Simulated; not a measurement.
# Calculated records

```
CrCoO2: relaxing a made-up structure
1.0
     1.47442    0.85126    5.76930
    -1.47442    0.85126    5.76930
     0.00000   -1.70251    5.76930
Co Cr O
1 1 2
Direct
  0.00000 0.00000 0.00000
  0.50000 0.50000 0.50000
  0.89270 0.89270 0.89270
  0.10730 0.10730 0.10730
# method: DFT, PBE, plane-wave PAW, files of the set soft_1, scalar-relativistic, ferromagnetic start, cell and ions relaxed at zero pressure; PAW set soft_1
# program: unnamed code
# settings: cutoff 420 eV, 11×11×11 k-mesh, Fermi-Dirac occupations, smearing width 0.05 eV, collinear spin, PAW set soft 1, starting moments 2 3 0 0 μB
# cost: 1 run, 62 s in all on 4 threads of Arm Neoverse V2, shared host (the runs of this entry)
# notes: The run is spin-polarised, with a total moment of 1.00 μB a cell (absolute 4.99). The program’s warnings: seeded moment not kept.
# space group, relaxed: R-3m
# conventional cell: a = 2.949, b = 2.949, c = 17.308 Å; α = 90.0°, β = 90.0°, γ = 120.0°
# volume per atom: 10.86 Å³ (guess 10.13)
# total moment: 1.00 μB in the cell of 4 atoms
```

```
MgCo2Sb2, from a guessed structure to a relaxed one
1.0
    -2.13788    2.13788    5.34600
     2.13788   -2.13788    5.34600
     2.13788    2.13788   -5.34600
Sb Co Mg
2 2 1
Direct
  0.36748 0.36748 0.00000
  0.63252 0.63252 0.00000
  0.25000 0.75000 0.50000
  0.75000 0.25000 0.50000
  0.00000 0.00000 0.00000
# method: DFT, PBE, plane-wave PAW, files of the set soft_1, scalar-relativistic, ferromagnetic start, cell and ions relaxed at zero pressure; PAW set soft_1
# program: unnamed code
# settings: cutoff 420 eV, 9×9×9 k-mesh, Fermi-Dirac occupations, smearing width 0.05 eV, collinear spin, PAW set soft 1, starting moments 0 0 2 2 0 μB
# cost: 1 run, 81 s in all on 4 threads of Arm Neoverse V2, shared host (the runs of this entry)
# notes: The run is spin-polarised, with a total moment of 1.26 μB a cell (absolute 1.47). Spin-orbit coupling is left out, which can matter for elements this heavy.
# space group, relaxed: I4/mmm
# conventional cell: a = 4.276, b = 4.276, c = 10.692 Å; α = 90.0°, β = 90.0°, γ = 90.0°
# volume per atom: 19.55 Å³ (guess 19.35)
# total moment: 1.26 μB in the cell of 5 atoms
```

[Logs are printed without paths, hosts, clocks, repeated set-up lines and the standing remarks that a program may print on its own settings, such as how far it seeks lower states.]

[Hosts, paths, dates, database ids (printed as entryN), source tags and the programs' standing remarks are cut or masked in the printed files.]
